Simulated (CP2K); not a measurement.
## Near-edge X-ray absorption of trifluoroacetonitrile by TDDFT

Where do the core excitations of trifluoroacetonitrile lie (C K and N K edges), and which settings decide that?

Method: linear-response TDDFT with core-valence separation, all-electron GAPW, in CP2K 2026.2.

## 1. The structure

Bond lengths: N1–C2 1.165 Å, C2–C3 1.466 Å, C3–F4 1.356 Å, C3–F5 1.356 Å, C3–F6 1.356 Å. Angles: N1–C2–C3 180.0°, C2–C3–F4 111.4°, C2–C3–F5 111.4°, C2–C3–F6 111.4°, F4–C3–F5 107.5°, F4–C3–F6 107.5°, F5–C3–F6 107.5°.

## 2. Geometry

The start structure is a rough guess, built from the bonding pattern.

File run.inp:

```
&GLOBAL
  PROJECT mol
  RUN_TYPE GEO_OPT
  PRINT_LEVEL LOW
  PREFERRED_DIAG_LIBRARY SCALAPACK
&END GLOBAL
&MOTION
  &GEO_OPT
    OPTIMIZER BFGS
    MAX_ITER 60
    MAX_FORCE 6.0E-4
    MAX_DR 6.0E-3
    RMS_DR 3.0E-3
  &END GEO_OPT
&END MOTION
&FORCE_EVAL
  &DFT
    BASIS_SET_FILE_NAME BASIS_MOLOPT_UZH
    POTENTIAL_FILE_NAME POTENTIAL_UZH
    CHARGE 0
    &MGRID
      CUTOFF 320
      REL_CUTOFF 40
    &END MGRID
    &SCF
      EPS_SCF 1.0E-6
      MAX_SCF 60
    &END SCF
    &XC
      &XC_FUNCTIONAL PBE
      &END XC_FUNCTIONAL
    &END XC
  &END DFT
  &SUBSYS
    &CELL
      ABC 11 11 11
      PERIODIC XYZ
    &END CELL
    &TOPOLOGY
      &CENTER_COORDINATES
      &END CENTER_COORDINATES
    &END TOPOLOGY
    &COORD
      N     2.195200    0.023200    0.023700
      C     1.030400    0.010900    0.011100
      C    -0.435200   -0.004600   -0.004700
      F    -0.911300   -1.009900   -0.780100
      F    -0.941900   -0.176800    1.241200
      F    -0.937300    1.157200   -0.491100
    &END COORD
    &KIND N
      BASIS_SET TZV2P-MOLOPT-PBE-GTH-q5
      POTENTIAL GTH-PBE-q5
    &END KIND
    &KIND C
      BASIS_SET TZV2P-MOLOPT-PBE-GTH-q4
      POTENTIAL GTH-PBE-q4
    &END KIND
    &KIND F
      BASIS_SET TZV2P-MOLOPT-PBE-GTH-q7
      POTENTIAL GTH-PBE-q7
    &END KIND
  &END SUBSYS
&END FORCE_EVAL
```

Run with:

```
$ OMP_NUM_THREADS=2 cp2k.psmp -i run.inp -o run.out
```

Numbers of over 12 decimals in the logs are rounded to 6 here.

What it wrote:

```text
 [... set-up and first SCF ...]
    20 DIIS/Diag.  0.43E-06    0.5     0.00000014       -94.0095262650 -1.14E-12
  *** SCF run converged in    20 steps ***
  Electronic density on regular grids:        -33.9999945931        0.0000054069
  Core density on regular grids:               33.9999999989       -0.0000000011
  Total charge density on r-space grids:        0.0000054058
  Total charge density g-space grids:           0.0000054058
  Overlap energy of the core charge distribution:               5.7367e-06
[...]
Total charge density on r-space grids:        0.0000090840
  Total charge density g-space grids:           0.0000090840
  Overlap energy of the core charge distribution:               6.00854e-06
  Self energy of the core charge distribution:               -244.570783
  Core Hamiltonian energy:                                     69.585146
  Hartree energy:                                             100.807286
  Exchange-correlation energy:                                -19.832177
  Total energy:                                               -94.010521
 ENERGY| Total FORCE_EVAL ( QS ) energy [hartree]            -94.010521
```

Elapsed: 2.8 min, on 2 threads of Arm Neoverse V1, shared host; peak memory 0.72 GiB; 5.1 min of CPU time.

The optimisation converged. Bond lengths (Å): N1–C2 1.163, C2–C3 1.485, C3–F4 1.354, C3–F5 1.355, C3–F6 1.362.

## 3. C K edge, PBEh(45%), aug-cc-pVDZ

One atom of each bonding pattern is excited: C2 (bonded to C and N) and C3 (bonded to C and 3 F).

File run.inp:

```
&GLOBAL
  PROJECT mol
  RUN_TYPE ENERGY
  PRINT_LEVEL LOW
  PREFERRED_DIAG_LIBRARY SCALAPACK
&END GLOBAL
&FORCE_EVAL
  &DFT
    BASIS_SET_FILE_NAME EMSL_BASIS_SETS
    POTENTIAL_FILE_NAME POTENTIAL
    AUTO_BASIS RI_XAS MEDIUM
    CHARGE 0
    &MGRID
      CUTOFF 300
      REL_CUTOFF 50
      NGRIDS 5
    &END MGRID
    &QS
      METHOD GAPW
    &END QS
    &POISSON
      PERIODIC NONE
      PSOLVER WAVELET
    &END POISSON
    &SCF
      SCF_GUESS ATOMIC
      EPS_SCF 1.0E-07
      MAX_SCF 60
    &END SCF
    &XC
      &XC_FUNCTIONAL
        &HYB_GGA_XC_PBEH
          _BETA 0.45
        &END HYB_GGA_XC_PBEH
      &END XC_FUNCTIONAL
      &HF
        FRACTION 0.45
        &MEMORY
          MAX_MEMORY 3600
        &END MEMORY
      &END HF
    &END XC
    &XAS_TDP
      &DONOR_STATES
        DEFINE_EXCITED BY_INDEX
        ATOM_LIST 2 3
        STATE_TYPES 1s 1s
        N_SEARCH 6
        LOCALIZE
      &END DONOR_STATES
      TAMM_DANCOFF T
      N_EXCITED 30
      GRID C 150 200
      &KERNEL
        RI_REGION 3
        &XC_FUNCTIONAL
          &HYB_GGA_XC_PBEH
            _BETA 0.45
          &END HYB_GGA_XC_PBEH
        &END XC_FUNCTIONAL
        &EXACT_EXCHANGE
          FRACTION 0.45
        &END EXACT_EXCHANGE
      &END KERNEL
    &END XAS_TDP
    &LOCALIZE
    &END LOCALIZE
  &END DFT
  &SUBSYS
    &CELL
      ABC 12 12 12
      PERIODIC NONE
    &END CELL
    &TOPOLOGY
      &CENTER_COORDINATES
      &END CENTER_COORDINATES
    &END TOPOLOGY
    &COORD
      N     2.194844    0.005070    0.036518
      C     1.033675    0.040806   -0.013243
      C    -0.451144    0.006332   -0.012563
      F    -0.896593   -1.023172   -0.771712
      F    -0.897487   -0.195242    1.250706
      F    -0.983295    1.166206   -0.489706
    &END COORD
    &KIND N
      BASIS_SET aug-cc-pVDZ
      POTENTIAL ALL
    &END KIND
    &KIND C
      BASIS_SET aug-cc-pVDZ
      POTENTIAL ALL
    &END KIND
    &KIND F
      BASIS_SET aug-cc-pVDZ
      POTENTIAL ALL
    &END KIND
  &END SUBSYS
&END FORCE_EVAL
```

What it wrote:

```text
[banner, memory and clock lines left out]
 [... set-up lines ...]
 [... banner ...]
 TOTAL NUMBERS AND MAXIMUM NUMBERS
  Total number of            - Atomic kinds:                                   3
                             - Atoms:                                          6
                             - Shell sets:                                    48
                             - Shells:                                        54
                             - Primitive Cartesian functions:                102
                             - Cartesian basis functions:                    150
                             - Spherical basis functions:                    138
  Maximum angular momentum of the orbital basis functions:                     2
 SCF PARAMETERS         Density guess:                                    ATOMIC
                        max_scf:                                              60
                        max_scf_history:                                       0
                        max_diis:                                              4
                        eps_scf:                                        1.00E-07
                        eps_scf_history:                                0.00E+00
                        eps_diis:                                       1.00E-01
                        eps_eigval:                                     1.00E-05
                        level_shift [a.u.]:                             0.000000
                        Mixing method:                           DIRECT_P_MIXING
                        No outer SCF
 Extrapolation method: initial_guess
 Number of electrons:                                                         46
 Number of occupied orbitals:                                                 23
 Number of molecular orbitals:                                                23
 Number of orbital functions:                                                138
 Number of independent orbital functions:                                    138
 SCF WAVEFUNCTION OPTIMIZATION
  Step     Update method      Time    Convergence         Total energy    Change
     1 P_Mix/Diag. 0.40E+00    7.2     0.53936677      -431.1152234900 -4.31E+02
     2 P_Mix/Diag. 0.40E+00    1.6     0.34947492      -430.5673636664  5.48E-01
     3 P_Mix/Diag. 0.40E+00    1.6     0.18700434      -430.3218448808  2.46E-01
     4 P_Mix/Diag. 0.40E+00    1.5     0.12537624      -430.2064463907  1.15E-01
     5 P_Mix/Diag. 0.40E+00    1.5     0.08086581      -430.1490306014  5.74E-02
     6 DIIS/Diag.  0.62E-02    1.5     0.06422757      -430.1189803054  3.01E-02
     7 DIIS/Diag.  0.16E-02    1.5     0.00281909      -430.0805335511  3.84E-02
     8 DIIS/Diag.  0.21E-02    1.5     0.00199635      -430.0805369834 -3.43E-06
     9 DIIS/Diag.  0.15E-02    1.5     0.00044963      -430.0805385862 -1.60E-06
    10 DIIS/Diag.  0.27E-03    1.5     0.00019685      -430.0805394780 -8.92E-07
    11 DIIS/Diag.  0.25E-04    1.5     0.00000858      -430.0805395188 -4.08E-08
    12 DIIS/Diag.  0.11E-04    1.5     0.00000362      -430.0805395191 -2.33E-10
    13 DIIS/Diag.  0.23E-05    1.5     0.00000130      -430.0805395192 -1.01E-10
    14 DIIS/Diag.  0.39E-06    1.6     0.00000033      -430.0805395192 -6.76E-12
    15 DIIS/Diag.  0.85E-06    1.5     0.00000024      -430.0805395192 -6.25E-13
    16 DIIS/Diag.  0.45E-06    1.5     0.00000010      -430.0805395192  0.00E+00
    17 DIIS/Diag.  0.50E-07    1.5     0.00000001      -430.0805395192  5.68E-13
  *** SCF run converged in    17 steps ***
  Electronic density on regular grids:        -31.2262088362       14.7737911638
  Core density on regular grids:               46.0000000000        0.0000000000
  Hard and soft densities (Lebedev):         -150.2438753385     -135.4700878715
  Total Rho_soft + Rho1_hard - Rho1_soft      -45.9999963032
  Total charge density (r-space):               0.0000036968
  Total Rho_soft + Rho0_soft (g-space):         0.0000032021
  Overlap energy of the core charge distribution:               2.38527e-05
  Self energy of the core charge distribution:               -419.715239
  Core Hamiltonian energy:                                    -36.806920
  Hartree energy:                                              64.146410
  Exchange-correlation energy:                                 -9.698579
  Hartree-Fock Exchange energy:                               -21.148563
  GAPW| Exc from hard and soft atomic rho1:                   -17.723534
  GAPW| local Eh = 1 center integrals:                         10.865861
  Total energy:                                              -430.080540
  !===========================================================================!
  !                              XAS TDP                                      !
  !    Starting TDDFPT driven X-rays absorption spectroscopy calculations     !
  !===========================================================================!
  # Create and initialize the XAS_TDP environment
 LOCALIZE| The spread relative to a set of orbitals is computed
 LOCALIZE| Orbitals to be localized: Those with index between          1 and        6
 LOCALIZE| Spread defined by the Berry phase operator
 LOCALIZE| Optimal unitary transformation generated by Jacobi algorithm
  XAS_TDP| Reference calculation: Restricted Closed-Shell Kohn-Sham
  XAS_TDP| Tamm-Dancoff Approximation (TDA): On
  XAS_TDP| Transition Dipole Representation: VELOCITY
  XAS_TDP| EPS_PGF_XAS: 1.0E-05 (= EPS_PGF_ORB)
  XAS_TDP| EPS_FILTER: 1.0E-10
  XAS_TDP| Radial Grid(s) Info: Kind,  na,  nr
                                   C, 150, 200
  XAS_TDP| RI Region's Radius:  3.00 Ang
  XAS_TDP| XC Kernel Functional(s) used for the kernel:
 [... set-up lines ...]
  XAS_TDP| Exact Exchange Kernel: Yes
  EXACT_EXCHANGE| Scale: 0.450
  EXACT_EXCHANGE| Potential : Coulomb
  EXACT_EXCHANGE| EPS_SCREENING: 1.0E-08
  XAS_TDP| Overlap matrix occupation:  1.00
  # Localizing core orbitals for better identification
    Spread Functional     sum_in -w_i ln(|z_in|^2)    sum_in w_i(1-|z_in|^2)
                          sum_in w_i(1-|z_in|^2)/n
    Initial Spread (Berry) :                 0.4038868145        0.4034955346
                                             0.0672492558
    Localization by iterative Jacobi rotation
    Localization  for spin   1 converged in      2 iterations
    Spread Functional     sum_in -w_i ln(|z_in|^2)    sum_in w_i(1-|z_in|^2)
                          sum_in w_i(1-|z_in|^2)/n
    Total Spread (Berry) :                   0.3929574149        0.3925788248
                                             0.0654298041
  # Diagonalize localized MOs wrt the KS matrix in the subspace of each excited
    atom for better donor state identification.
  # Assign the relevant subset of the    6  lowest energy MOs to excited atoms
                    Associated    Associated        Distance to   MO spread (Ang^2)
  Spin  MO index    atom index     atom kind    MO center (Ang)   -w_i ln(|z_ij|^2)
     1         5             3             C          8.281E-05           2.750E-02
     1         6             2             C          1.460E-05           2.759E-02
  # Integrating the xc kernel on the atomic grids ...
      Excited atom, natoms in RI_REGION:
                 2                    6
                 3                    6
  # Computing the RI 3-center Coulomb integrals ...
  # Computing the RI 3-center Exchange integrals for batch    1(/   1) of 2 atoms of kind: C
  # Start of calculations for donor state of type 1s for atom   2 of kind C
    The following localized MO(s) have been associated with the donor state(s)
    based on the overlap with the components of a minimal STO basis:
                                             Spin   MO index     overlap(sum)
                                                1          6          0.99968
    The next best overlap for spin 1 is 0.00000 for MO with index    1
    Mulliken population analysis retricted to the associated MO(s) yields:
                                                  Spin  MO index     charge
                                                     1         6      1.000
    Calculations done:
    First singlet XAS excitation energy (eV):                282.144374
  # Start of calculations for donor state of type 1s for atom   3 of kind C
    The following localized MO(s) have been associated with the donor state(s)
    based on the overlap with the components of a minimal STO basis:
                                             Spin   MO index     overlap(sum)
                                                1          5          0.99805
    The next best overlap for spin 1 is 0.00000 for MO with index    1
    Mulliken population analysis retricted to the associated MO(s) yields:
                                                  Spin  MO index     charge
                                                     1         5      0.998
    Calculations done:
    First singlet XAS excitation energy (eV):                289.804346
  !===========================================================================!
  !     End of TDDFPT driven X-rays absorption spectroscopy calculations      !
  !===========================================================================!
 ENERGY| Total FORCE_EVAL ( QS ) energy [hartree]           -430.080540
```

Run time: 41 s. Hardware: 2 threads; peak memory 1.3 GiB; 71 s of CPU time.

138 basis functions. The leading line of an atom is its first one with 35 % of the strongest within 2.5 eV of its lowest line over the strength cut. The first lines with a strength over 0.0015, states within 0.01 eV together:

```csv
atom,energy (eV),states,"strength, one atom"
C2 (bonded to C and N),282.14,1,0.0484
,282.16,1,0.0486
,285.90,1,0.0053
,287.88,1,0.0057
,288.15,1,0.0082
,288.18,1,0.0075
,288.69,1,0.0031
C3 (bonded to C and 3 F),289.80,1,0.0526
,289.82,1,0.0525
,291.79,1,0.0731
,293.52,1,0.0056
,294.35,1,0.0540
,294.45,1,0.0453
,294.51,1,0.0217
```

On this uncorrected scale the thresholds (GW2X ionisation energy less its shift, from the run below) lie at C2 288.7 and C3 295.2 eV; lines above them are discretised continuum.

Broadened with Gaussians of full width 0.5 eV, alike atoms added (oscillator strength per eV; rows of zeros left out):

```csv
E (eV),sum,C2,C3
281.50,0.002,0.002,0.000
281.75,0.031,0.031,0.000
282.00,0.141,0.141,0.000
282.25,0.163,0.163,0.000
282.50,0.048,0.048,0.000
282.75,0.004,0.004,0.000
285.50,0.002,0.002,0.000
285.75,0.008,0.008,0.000
286.00,0.009,0.009,0.000
286.25,0.003,0.003,0.000
287.50,0.002,0.002,0.000
287.75,0.013,0.013,0.000
288.00,0.031,0.031,0.000
288.25,0.030,0.030,0.000
288.50,0.013,0.013,0.000
288.75,0.006,0.006,0.000
289.00,0.002,0.002,0.000
289.25,0.007,0.001,0.006
289.50,0.069,0.002,0.067
289.75,0.198,0.010,0.188
290.00,0.166,0.032,0.134
290.25,0.056,0.032,0.024
290.50,0.010,0.009,0.001
290.75,0.001,0.001,0.000
291.00,0.001,0.001,0.000
291.25,0.008,0.002,0.006
291.50,0.060,0.004,0.056
291.75,0.137,0.002,0.135
292.00,0.085,0.003,0.083
292.25,0.018,0.005,0.013
292.50,0.004,0.004,0.001
292.75,0.003,0.003,0.000
293.00,0.008,0.008,0.001
293.25,0.020,0.016,0.005
293.50,0.032,0.021,0.011
293.75,0.036,0.027,0.009
294.00,0.054,0.014,0.039
294.25,0.168,0.003,0.165
294.50,0.201,0.001,0.201
294.75,0.071,0.000,0.070
295.00,0.011,0.001,0.010
295.25,0.013,0.003,0.010
295.50,0.014,0.007,0.008
295.75,0.007,0.005,0.002
296.00,0.003,0.001,0.002
```

## 4. GW2X correction, C K edge

Changed: GW2X switched on. The orbitals of the earlier run with this functional and basis are copied in, so most of the SCF is skipped.

run.inp, as its differences from that of step 3:

```diff
@@ -25,3 +25,3 @@
     &SCF
-      SCF_GUESS ATOMIC
+      SCF_GUESS RESTART
       EPS_SCF 1.0E-07
@@ -64,2 +64,4 @@
       &END KERNEL
+      &GW2X
+      &END GW2X
     &END XAS_TDP
```

What it wrote:

```text
 [... SCF ...]
 Total energy:                                              -430.080540
 [...]
  # Start of calculations for donor state of type 1s for atom   2 of kind C
    The following localized MO(s) have been associated with the donor state(s)
    based on the overlap with the components of a minimal STO basis:
                                             Spin   MO index     overlap(sum)
                                                1          6          0.99968
    The next best overlap for spin 1 is 0.00000 for MO with index    1
    Mulliken population analysis retricted to the associated MO(s) yields:
                                                  Spin  MO index     charge
                                                     1         6      1.000
    - GW2X correction for donor MO with spin  1 and MO index    6:
                             iteration                convergence (eV)
                                     1                       10.960737
                                     2                        1.378927
                                     3                        0.010168
                                     4                        0.000001
      Final GW2X shift for this donor MO (eV):   6.779318
    Calculations done:
    First singlet XAS excitation energy (eV):                288.923692
    Ionization potentials for XPS (GW2X):                    295.520057
  # Start of calculations for donor state of type 1s for atom   3 of kind C
    The following localized MO(s) have been associated with the donor state(s)
    based on the overlap with the components of a minimal STO basis:
                                             Spin   MO index     overlap(sum)
                                                1          5          0.99805
    The next best overlap for spin 1 is 0.00000 for MO with index    1
    Mulliken population analysis retricted to the associated MO(s) yields:
                                                  Spin  MO index     charge
                                                     1         5      0.998
    - GW2X correction for donor MO with spin  1 and MO index    5:
                             iteration                convergence (eV)
                                     1                       11.139641
                                     2                        0.934331
                                     3                        0.003514
      Final GW2X shift for this donor MO (eV):   6.972067
    Calculations done:
    First singlet XAS excitation energy (eV):                296.776414
    Ionization potentials for XPS (GW2X):                    302.199773
  !===========================================================================!
  !     End of TDDFPT driven X-rays absorption spectroscopy calculations      !
  !===========================================================================!
 ENERGY| Total FORCE_EVAL ( QS ) energy [hartree]           -428.506669
```

The job ended after 17 s (2 threads; peak memory 1.3 GiB).

The closing ENERGY line (-428.507 Ha) differs from the SCF total energy (-430.081 Ha); it is printed after the GW2X step and isn't used here.

Against PBEh(45%) in aug-cc-pVDZ, the leading lines move by +6.78 eV (C2, to 288.92) and +6.98 eV (C3, to 296.78).

```csv
atom,GW2X shift (eV),core ionisation energy (eV),leading line (eV),term value (eV)
C2,6.78,295.52,288.92,6.60
C3,6.97,302.20,296.78,5.42
```

(Part 1 of 2 ends here.)

[Banner, clock and machine lines of the logs are left out without a mark of their own.]

[Logs are printed without paths, hosts, clocks, repeated set-up lines and the standing remarks that a program may print on its own settings, such as how far it seeks lower states.]

[Hosts, paths, dates, database ids (printed as entryN), source tags and the programs' standing remarks are cut or masked in the printed files.]
